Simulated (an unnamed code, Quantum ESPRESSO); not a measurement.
# Ag(111), 5 layers against a metal electrode, part 2 of 5

How does the Fermi level of Ag(111), 5 layers move as charge is added against a counter-electrode?

Quantum ESPRESSO 7.5; plane-wave DFT, PBE, GBRV ultrasoft pseudopotentials; geometry by the unnamed code with PAW datasets.

So far. Step 2 (Geometry from the unnamed code): The relaxation lowers the energy by 2 meV an atom. Held were the atoms numbered 1, 2 and 3; the forces quoted are those on the free ones.

## Step 3: SCF with pw.x: charge -0.0217 e

ESM with bc3 puts vacuum below and a metal electrode at the cell's upper end, z = c/2, which holds the counter charge and sets the zero of potential. tot_charge counts missing electrons, so a negative value adds electrons. The energies and forces that the log prints for charged cells are not used here.

Level of this step: plane-wave DFT, PBE, GBRV ultrasoft pseudopotentials (Quantum ESPRESSO 7.5).

Contents of q0.in:

```
&control
  prefix = 'q0'
  outdir = './out'
  pseudo_dir = './pseudo'
  calculation = 'scf'
  tprnfor = .true.
/
&system
  ibrav = 0
  nat = 5
  ntyp = 1
  ecutwfc = 40
  ecutrho = 200
  occupations = 'smearing'
  smearing = 'mv'
  degauss = 0.02
  assume_isolated = 'esm'
  esm_bc = 'bc3'
  tot_charge = -0.0217
/
&electrons
  conv_thr = 1e-08
  mixing_beta = 0.4
  electron_maxstep = 120
  mixing_mode = 'local-TF'
/
ATOMIC_SPECIES
  Ag  107.8682  ag_pbe_v1.4.uspp.F.UPF
CELL_PARAMETERS angstrom
  2.89206673507891 0.00000000002887 0.00000000000000
  1.44603336751446 2.50460326203269 0.00000000000000
  0.00000000000000 0.00000000000000 24.44545040390000
ATOMIC_POSITIONS crystal
  Ag  0.666666666667 0.666666666667 -0.134044839211
  Ag  0.000000000000 0.000000000000 -0.037447617211
  Ag  0.333333333333 0.333333333333 0.059149604889
  Ag  0.666666666667 0.666666666667 0.157402404970
  Ag  -0.000000000000 -0.000000000000 0.256767061565
K_POINTS automatic
  12 12 1 0 0 0
```

The run is started by

```bash
> OMP_NUM_THREADS=1 mpirun -n 8 pw.x -nk 8 -in q0.in > q0.out
```

Output:

```text
Program PWSCF v.7.5 starts
[citation notice left out]

     Parallel version (MPI & OpenMP), running on       8 processor cores
     Number of MPI processes:                 8
     Threads/MPI process:                     1

     MPI processes distributed on     1 nodes
[...]
Current dimensions of program PWSCF are:
     Max number of different atomic species (ntypx) = 10
     Max number of k-points (npk) =  40000
     Max angular momentum in pseudopotentials (lmaxx) =  4
     Message from routine setup:
     using ibrav=0 with symmetry is DISCOURAGED, use correct ibrav instead

     K-points division:     npool     =       8
     Subspace diagonalization in iterative solution of the eigenvalue problem:
     a serial algorithm will be used

     G-vector sticks info
     --------------------
     sticks:   dense  smooth     PW     G-vecs:    dense   smooth      PW
     Sum         421     313    109                57195    40469    7593

     Using Slab Decomposition

     bravais-lattice index     =            0
     lattice parameter (alat)  =       5.4652  a.u.
     unit-cell volume          =    1194.9284 (a.u.)^3
     number of atoms/cell      =            5
     number of atomic types    =            1
     number of electrons       =        95.02
     number of Kohn-Sham states=           57
     kinetic-energy cutoff     =      40.0000  Ry
     charge density cutoff     =     200.0000  Ry
     scf convergence threshold =      1.0E-08
     mixing beta               =       0.4000
     number of iterations used =            8  local-TF  mixing
     Exchange-correlation=  SLA  PW   PBX  PBC
                           (   1   4   3   4   0   0   0)

     Effective Screening Medium Method
     =================================
     Boundary Conditions: Vacuum-Slab-Metal
     total charge in unit cell        =  -0.0217
     grid points for fit at edges     =        4

     celldm(1)=   5.465214  celldm(2)=   0.000000  celldm(3)=   0.000000
     celldm(4)=   0.000000  celldm(5)=   0.000000  celldm(6)=   0.000000

     crystal axes: (cart. coord. in units of alat)
               a(1) = (   1.000000   0.000000   0.000000 )
               a(2) = (   0.500000   0.866025   0.000000 )
               a(3) = (   0.000000   0.000000   8.452589 )

     reciprocal axes: (cart. coord. in units 2 pi/alat)
               b(1) = (  1.000000 -0.577350  0.000000 )
               b(2) = ( -0.000000  1.154701  0.000000 )
               b(3) = (  0.000000  0.000000  0.118307 )

     PseudoPot. # 1 for Ag read from file:
     ./pseudo/ag_pbe_v1.4.uspp.F.UPF
     Pseudo is Ultrasoft + core correction, Zval = 19.0
     Generated by new atomic code, or converted to UPF format
     Using radial grid of  887 points,  6 beta functions with:
                l(1) =   0
                l(2) =   0
                l(3) =   1
                l(4) =   1
                l(5) =   2
                l(6) =   2
     Q(r) pseudized with  6 coefficients,  rinner =    1.300   1.300   1.300
                                                       1.300   1.300

     atomic species   valence    mass     pseudopotential
     Ag               19.00   107.86820     Ag( 1.00)

      6 Sym. Ops. (no inversion) found

   Cartesian axes

     site n.     atom                  positions (alat units)
         1        Ag     tau(   1) = (   1.0000000   0.5773503  -1.1330259  )
         2        Ag     tau(   2) = (   0.0000000   0.0000000  -0.3165293  )
         3        Ag     tau(   3) = (   0.5000000   0.2886751   0.4999673  )
         4        Ag     tau(   4) = (   1.0000000   0.5773503   1.3304578  )
         5        Ag     tau(   5) = (   0.0000000   0.0000000   2.1703463  )

     number of k points=    19  Marzari-Vanderbilt smearing, width (Ry)=  0.0200
                       cart. coord. in units 2pi/alat
        k(    1) = (   0.0000000   0.0000000   0.0000000), wk =   0.0138889
        k(    2) = (  -0.0000000   0.0962250   0.0000000), wk =   0.0833333
        k(    3) = (  -0.0000000   0.1924501   0.0000000), wk =   0.0833333
        k(    4) = (  -0.0000000   0.2886751   0.0000000), wk =   0.0833333
        k(    5) = (  -0.0000000   0.3849002   0.0000000), wk =   0.0833333
        k(    6) = (  -0.0000000   0.4811252   0.0000000), wk =   0.0833333
        k(    7) = (   0.0000000  -0.5773503   0.0000000), wk =   0.0416667
        k(    8) = (   0.0833333   0.1443376   0.0000000), wk =   0.0833333
        k(    9) = (   0.0833333   0.2405626   0.0000000), wk =   0.1666667
        k(   10) = (   0.0833333   0.3367877   0.0000000), wk =   0.1666667
[...]
k(   19) = (   0.3333333  -0.5773503   0.0000000), wk =   0.0277778

     Dense  grid:    57195 G-vectors     FFT dimensions: (  25,  25, 216)

     Smooth grid:    40469 G-vectors     FFT dimensions: (  24,  24, 192)

     Initial potential from superposition of free atoms

     starting charge      92.4998, renormalised to      95.0217

     negative rho (up, down):  2.491E-03 0.000E+00
     Starting wfcs are   65 randomized atomic wfcs

     Self-consistent Calculation

     iteration #  1     ecut=    40.00 Ry     beta= 0.40
     Davidson diagonalization with overlap
     c_bands:  2 eigenvalues not converged
     c_bands:  3 eigenvalues not converged
     ethr =  1.00E-02,  avg # of iterations = 11.8

     negative rho (up, down):  5.984E-02 0.000E+00

     total energy              =   -1477.42593455 Ry
     estimated scf accuracy    <      19.59328298 Ry

     iteration #  2     ecut=    40.00 Ry     beta= 0.40
[...]
negative rho (up, down):  3.619E-02 0.000E+00

[...]
total energy              =   -1476.67791289 Ry
     estimated scf accuracy    <     143.35971494 Ry

     iteration #  3     ecut=    40.00 Ry     beta= 0.40
[...]
negative rho (up, down):  4.886E-02 0.000E+00

[...]
total energy              =   -1477.32544277 Ry
     estimated scf accuracy    <       5.31652198 Ry

     iteration #  4     ecut=    40.00 Ry     beta= 0.40
[...]
negative rho (up, down):  3.495E-02 0.000E+00

[...]
total energy              =   -1477.88971014 Ry
     estimated scf accuracy    <       8.72275748 Ry

[...]
negative rho (up, down):  2.545E-02 0.000E+00

[...]
total energy              =   -1478.37989081 Ry
     estimated scf accuracy    <       0.12020703 Ry

     iteration # 13     ecut=    40.00 Ry     beta= 0.40
[...]
negative rho (up, down):  1.650E-02 0.000E+00

[...]
total energy              =   -1478.28344650 Ry
     estimated scf accuracy    <       0.07493931 Ry

     iteration # 14     ecut=    40.00 Ry     beta= 0.40
[...]
negative rho (up, down):  6.135E-03 0.000E+00

[...]
total energy              =   -1478.15601574 Ry
     estimated scf accuracy    <       0.00967501 Ry

[...]
iteration # 36     ecut=    40.00 Ry     beta= 0.40
[...]
negative rho (up, down):  1.936E-03 0.000E+00

[...]
total energy              =   -1478.06040051 Ry
     estimated scf accuracy    <       0.00000192 Ry

     iteration # 37     ecut=    40.00 Ry     beta= 0.40
[...]
negative rho (up, down):  1.893E-03 0.000E+00

[...]
total energy              =   -1478.06113832 Ry
     estimated scf accuracy    <       0.00000015 Ry

     iteration # 38     ecut=    40.00 Ry     beta= 0.40
[...]
negative rho (up, down):  1.884E-03 0.000E+00

[...]
total energy              =   -1478.06135818 Ry
     estimated scf accuracy    <       0.00000039 Ry

     iteration # 39     ecut=    40.00 Ry     beta= 0.40
[...]
negative rho (up, down):  1.866E-03 0.000E+00

[...]
total energy              =   -1478.06124852 Ry
     estimated scf accuracy    <       0.00000011 Ry

     iteration # 40     ecut=    40.00 Ry     beta= 0.40
[...]
negative rho (up, down):  1.867E-03 0.000E+00

[...]
total energy              =   -1478.06132854 Ry
     estimated scf accuracy    <       0.00000005 Ry

     iteration # 41     ecut=    40.00 Ry     beta= 0.40
[...]
negative rho (up, down):  1.856E-03 0.000E+00

[...]
total energy              =   -1478.06130591 Ry
     estimated scf accuracy    <       0.00000001 Ry

     iteration # 42     ecut=    40.00 Ry     beta= 0.40
[...]
negative rho (up, down):  1.853E-03 0.000E+00

[...]
total energy              =   -1478.06135064 Ry
     estimated scf accuracy    <       0.00000001 Ry

     iteration # 43     ecut=    40.00 Ry     beta= 0.40
[...]
negative rho (up, down):  1.843E-03 0.000E+00

[...]
End of self-consistent calculation

          k = 0.0000 0.0000 0.0000 (  5193 PWs)   bands (ev):

   -94.2022 -94.1763 -94.0875 -93.9935 -93.9618 -57.6997 -57.6558 -57.6158
   -57.6158 -57.5924 -57.5924 -57.5547 -57.4891 -57.4891 -57.4458 -57.4138
   -57.4138 -57.4114 -57.3830 -57.3830  -9.6430  -9.0021  -8.4768  -8.3267
    -8.2707  -7.0005  -6.9669  -6.9407  -6.9407  -6.8386  -6.8386  -6.8154
    -6.8154  -6.6466  -6.6466  -6.5958  -6.5958  -6.4350  -5.9211  -5.9211
    -5.8752  -5.8752  -5.6253  -5.6253  -5.3905  -5.3905  -5.2046  -5.2046
    -5.0088  -3.0141  -2.1350   0.4990   1.6274   2.0779   3.5725   3.7763
     6.2991

          k =-0.0000 0.0962 0.0000 (  5195 PWs)   bands (ev):

   -94.2014 -94.1755 -94.0868 -93.9927 -93.9610 -57.6976 -57.6547 -57.6245
   -57.6179 -57.6012 -57.5945 -57.5540 -57.4970 -57.4911 -57.4452 -57.4219
   -57.4159 -57.4107 -57.3911 -57.3850  -9.4542  -8.8210  -8.3493  -8.1800
    -8.1222  -7.0907  -7.0149  -6.9762  -6.8848  -6.8502  -6.8166  -6.7519
    -6.7336  -6.7269  -6.6369  -6.5602  -6.5284  -6.5018  -6.0001  -5.9976
    -5.9380  -5.8573  -5.7777  -5.6249  -5.5345  -5.3971  -5.3896  -5.1979
    -4.4987  -2.7186  -1.7255   0.6623   1.7926   2.2003   3.7268   3.9278
     6.4611

          k =-0.0000 0.1925 0.0000 (  5151 PWs)   bands (ev):

   -94.1993 -94.1734 -94.0848 -93.9907 -93.9590 -57.6921 -57.6535 -57.6457
   -57.6241 -57.6237 -57.6002 -57.5531 -57.5182 -57.4965 -57.4447 -57.4423
   -57.4215 -57.4132 -57.4084 -57.3906  -8.9412  -8.3671  -8.0613  -7.8705
    -7.7422  -7.3160  -7.1629  -7.1245  -7.0106  -6.8605  -6.7694  -6.6514
    -6.6357  -6.5599  -6.5403  -6.4668  -6.3986  -6.3645  -6.2368  -6.1293
    -6.0472  -5.9783  -5.8493  -5.7243  -5.6304  -5.3892  -5.1816  -5.0964
    -3.8077  -2.0113  -0.7335   1.1511   2.2844   2.5843   4.2000   4.3850
     6.9302

          k =-0.0000 0.2887 0.0000 (  5136 PWs)   bands (ev):

   -94.1964 -94.1705 -94.0820 -93.9878 -93.9561 -57.6863 -57.6790 -57.6552
   -57.6461 -57.6316 -57.6081 -57.5536 -57.5462 -57.5040 -57.4736 -57.4431
   -57.4409 -57.4291 -57.4058 -57.3983  -8.3765  -8.0610  -7.9645  -7.7461
    -7.6772  -7.4738  -7.3691  -7.1425  -7.0395  -6.8121  -6.7335  -6.6030
    -6.5566  -6.3607  -6.3223  -6.2337  -6.1912  -6.1086  -6.0719  -5.9985
    -5.8594  -5.8044  -5.7201  -5.6110  -5.6041  -5.3878  -5.1624  -4.5420
    -2.9878  -1.0883   0.5462   1.9640   3.0775   3.2921   4.9974   5.1525
     7.3922

          k =-0.0000 0.3849 0.0000 (  5104 PWs)   bands (ev):

   -94.1935 -94.1677 -94.0792 -93.9850 -93.9533 -57.7113 -57.6874 -57.6774
   -57.6423 -57.6393 -57.6157 -57.5732 -57.5545 -57.5114 -57.5029 -57.4728
   -57.4386 -57.4366 -57.4058 -57.4030  -8.2620  -8.1655  -8.0458  -8.0102
    -7.8161  -7.6736  -7.6241  -7.1278  -6.9848  -6.8530  -6.6882  -6.5449
    -6.3754  -6.3693  -6.0414  -5.9548  -5.7073  -5.6930  -5.6087  -5.5564
    -5.4334  -5.4288  -5.3769  -5.3003  -5.1572  -5.1318  -4.7346  -3.5838
    -1.9435  -0.0011   1.9399   3.0788   4.0353   4.3053   4.5831   5.2335
     6.0806

          k =-0.0000 0.4811 0.0000 (  5072 PWs)   bands (ev):

   -94.1914 -94.1655 -94.0772 -93.9830 -93.9513 -57.7336 -57.7087 -57.6760
   -57.6450 -57.6395 -57.6214 -57.5905 -57.5561 -57.5239 -57.5168 -57.4942
   -57.4421 -57.4369 -57.4113 -57.4010  -8.3864  -8.3095  -8.2061  -8.1735
    -7.9486  -7.8444  -7.7907  -7.2327  -7.0529  -6.9735  -6.7709  -6.4244
    -6.3007  -6.1524  -5.9276  -5.7101  -5.5396  -5.4857  -5.3009  -5.2410
    -5.2317  -5.1870  -5.0729  -5.0302  -5.0017  -3.5720  -3.0709  -2.1524
    -0.7642   0.7653   2.0941   2.5984   3.2024   4.0068   4.6479   5.2774
     5.5525

[...]
the Fermi energy is    -2.2355 ev

!    total energy              =   -1478.06132561 Ry
     estimated scf accuracy    <          3.4E-09 Ry
     smearing contrib. (-TS)   =      -0.00005618 Ry
     internal energy E=F+TS    =   -1478.06126943 Ry

     The total energy is F=E-TS. E is the sum of the following terms:
     one-electron contribution = -146279.65700791 Ry
     hartree contribution      =   73120.65414724 Ry
     xc contribution           =    -144.86267269 Ry
     ewald contribution        =   71825.80426393 Ry

     convergence has been achieved in  43 iterations

     negative rho (up, down):  1.843E-03 0.000E+00

     Forces acting on atoms (cartesian axes, Ry/au):

     atom    1 type  1   force =     0.00000000    0.00000000   -0.00690850
     atom    2 type  1   force =     0.00000000    0.00000000    0.00206153
     atom    3 type  1   force =     0.00000000    0.00000000    0.00437561
     atom    4 type  1   force =     0.00000000    0.00000000   -0.00008423
     atom    5 type  1   force =     0.00000000    0.00000000    0.00066592

     Total force =     0.008460     Total SCF correction =     0.000297

[...]
=------------------------------------------------------------------------------=
   JOB DONE.
=------------------------------------------------------------------------------=
[...]
```

Numbers from this step:

- Fermi energy: -2.236 eV
- vacuum line at the lower end of the cell, over the Fermi level: 4.483 eV
- slope of the potential above: -0.5398 eV/Å
- vacuum line at the upper end of the cell, over the Fermi level: 2.236 eV

The potential energy, planar mean oscillates, so the rows of the table below give means over windows of 2.43 Å about each position, cut where the curve ends. Its maxima inside the range that stand out by 2 % of the span (Å: eV): -2.1: 0.710, 0.2: 0.805, 2.6: 1.02, 5.1: 1.10, 8.5: 4.03. Its minima: -3.3: -22.6, -0.9: -22.8, 1.5: -22.6, 3.9: -22.8, 6.2: -22.4.

Electrostatic potential energy of an electron; zero at the Fermi level. Potential energy, planar mean against z; means over each step:

```tsv
z (Å)	potential energy, planar mean (eV)
-11.01	4.48
-8.58	4.48
-6.15	4.37
-3.72	-7.70
-1.29	-8.68
1.14	-8.53
3.57	-8.55
6.00	-8.36
8.43	3.51
10.86	2.97
```

The run needed 43 iterations to bring the estimated error under 1e-08 Ry.

Inside the slab this potential holds the local part of the pseudopotentials, which can be repulsive at the nuclei; only its value in the vacuum has a meaning of its own.

Gauss's law asks for a slope of 180.95 q/A = -0.542 eV/Å in the gap; the run gives -0.540.

## Step 4: SCF with pw.x: charge -0.0109 e

The charge is stepped; where the run before has converged, its density is the start.

q1.in is the input of step 3 with these lines changed:

```diff
@@ -1,3 +1,3 @@
 &control
-  prefix = 'q0'
+  prefix = 'q1'
   outdir = './out'
@@ -18,3 +18,3 @@
   esm_bc = 'bc3'
-  tot_charge = -0.0217
+  tot_charge = -0.0109
 /
@@ -25,2 +25,3 @@
   mixing_mode = 'local-TF'
+  startingpot = 'file'
 /
```

The run is started by

```bash
> cp -r out/q0.save out/q1.save
> OMP_NUM_THREADS=1 mpirun -n 8 pw.x -nk 8 -in q1.in > q1.out
```

Output:

```text
[banner, memory and clock lines left out]
Program PWSCF v.7.5 starts
[...]
Message from routine setup:
[...]
number of electrons       =        95.01
     number of Kohn-Sham states=           57
     kinetic-energy cutoff     =      40.0000  Ry
     charge density cutoff     =     200.0000  Ry
[...]
number of k points=    19  Marzari-Vanderbilt smearing, width (Ry)=  0.0200
[...]
Dense  grid:    57195 G-vectors     FFT dimensions: (  25,  25, 216)
[...]
The initial density is read from file :
[...]
negative rho (up, down):  1.843E-03 0.000E+00
     Starting wfcs are   65 randomized atomic wfcs
[...]
negative rho (up, down):  1.900E-03 0.000E+00
[...]
estimated scf accuracy    <       0.45040920 Ry
[...]
negative rho (up, down):  2.456E-03 0.000E+00
[...]
estimated scf accuracy    <       0.24270609 Ry
[...]
negative rho (up, down):  1.526E-03 0.000E+00
[...]
estimated scf accuracy    <       0.02773090 Ry
[...]
negative rho (up, down):  8.442E-04 0.000E+00
[...]
estimated scf accuracy    <       0.00524489 Ry
[...]
negative rho (up, down):  7.796E-04 0.000E+00
[...]
estimated scf accuracy    <       0.00555034 Ry
[...]
negative rho (up, down):  7.936E-04 0.000E+00
[...]
estimated scf accuracy    <       0.00098346 Ry
[...]
negative rho (up, down):  8.374E-04 0.000E+00
[...]
estimated scf accuracy    <       0.00076324 Ry
[...]
negative rho (up, down):  1.047E-03 0.000E+00
[...]
estimated scf accuracy    <       0.00009698 Ry
[...]
negative rho (up, down):  1.040E-03 0.000E+00
[...]
estimated scf accuracy    <       0.00003699 Ry
[...]
negative rho (up, down):  1.563E-03 0.000E+00
[...]
estimated scf accuracy    <       0.00004267 Ry
[...]
negative rho (up, down):  1.618E-03 0.000E+00
[...]
estimated scf accuracy    <       0.00005059 Ry
[...]
negative rho (up, down):  1.767E-03 0.000E+00
[...]
estimated scf accuracy    <       0.00005936 Ry
[...]
negative rho (up, down):  1.883E-03 0.000E+00
[...]
estimated scf accuracy    <       0.00001604 Ry
[...]
negative rho (up, down):  1.882E-03 0.000E+00
[...]
estimated scf accuracy    <       0.00000088 Ry
[...]
negative rho (up, down):  1.876E-03 0.000E+00
[...]
estimated scf accuracy    <       0.00000056 Ry
[...]
negative rho (up, down):  1.867E-03 0.000E+00
[...]
estimated scf accuracy    <       0.00000051 Ry
[...]
negative rho (up, down):  1.871E-03 0.000E+00
[...]
estimated scf accuracy    <       0.00000048 Ry
[...]
negative rho (up, down):  1.901E-03 0.000E+00
[...]
estimated scf accuracy    <       0.00000316 Ry
[...]
negative rho (up, down):  1.907E-03 0.000E+00
[...]
estimated scf accuracy    <       0.00000004 Ry
[...]
negative rho (up, down):  1.917E-03 0.000E+00
[...]
estimated scf accuracy    <       0.00000010 Ry
[...]
negative rho (up, down):  1.917E-03 0.000E+00
[...]
estimated scf accuracy    <       0.00000006 Ry
[...]
negative rho (up, down):  1.915E-03 0.000E+00
[...]
estimated scf accuracy    <       0.00000003 Ry
[...]
negative rho (up, down):  1.916E-03 0.000E+00
[...]
estimated scf accuracy    <       0.00000001 Ry
[...]
negative rho (up, down):  1.914E-03 0.000E+00
[...]
the Fermi energy is    -3.3605 ev
!    total energy              =   -1478.05857887 Ry
     estimated scf accuracy    <          2.0E-09 Ry
     smearing contrib. (-TS)   =      -0.00002107 Ry
     internal energy E=F+TS    =   -1478.05855780 Ry
[...]
one-electron contribution = -146271.80661381 Ry
     hartree contribution      =   73112.80306632 Ry
     xc contribution           =    -144.85927423 Ry
     ewald contribution        =   71825.80426393 Ry
     convergence has been achieved in  24 iterations
     negative rho (up, down):  1.914E-03 0.000E+00
[...]
Total force =     0.008443     Total SCF correction =     0.000318
[...]
```

Numbers from this step:

```
Fermi energy                                                   : -3.361 eV
vacuum line at the lower end of the cell, over the Fermi level : 4.485 eV
slope of the potential above                                   : -0.2711 eV/Å
vacuum line at the upper end of the cell, over the Fermi level : 3.361 eV
```

The electrode's potential over the Fermi level goes from 2.236 to 3.361 eV, the far face's from 4.483 to 4.485 eV.

[end of part 2 of 5]

[Logs are printed without paths, hosts, clocks, repeated set-up lines and the standing remarks that a program may print on its own settings, such as how far it seeks lower states.]

[Hosts, paths, dates, database ids (printed as entryN), source tags and the programs' standing remarks are cut or masked in the printed files.]

[Maps of the electrostatic potential energy from the unnamed code leave out the sawtooth potential of an applied field or a dipole correction, so their vacuum need not be flat; planar profiles and work functions include it.]
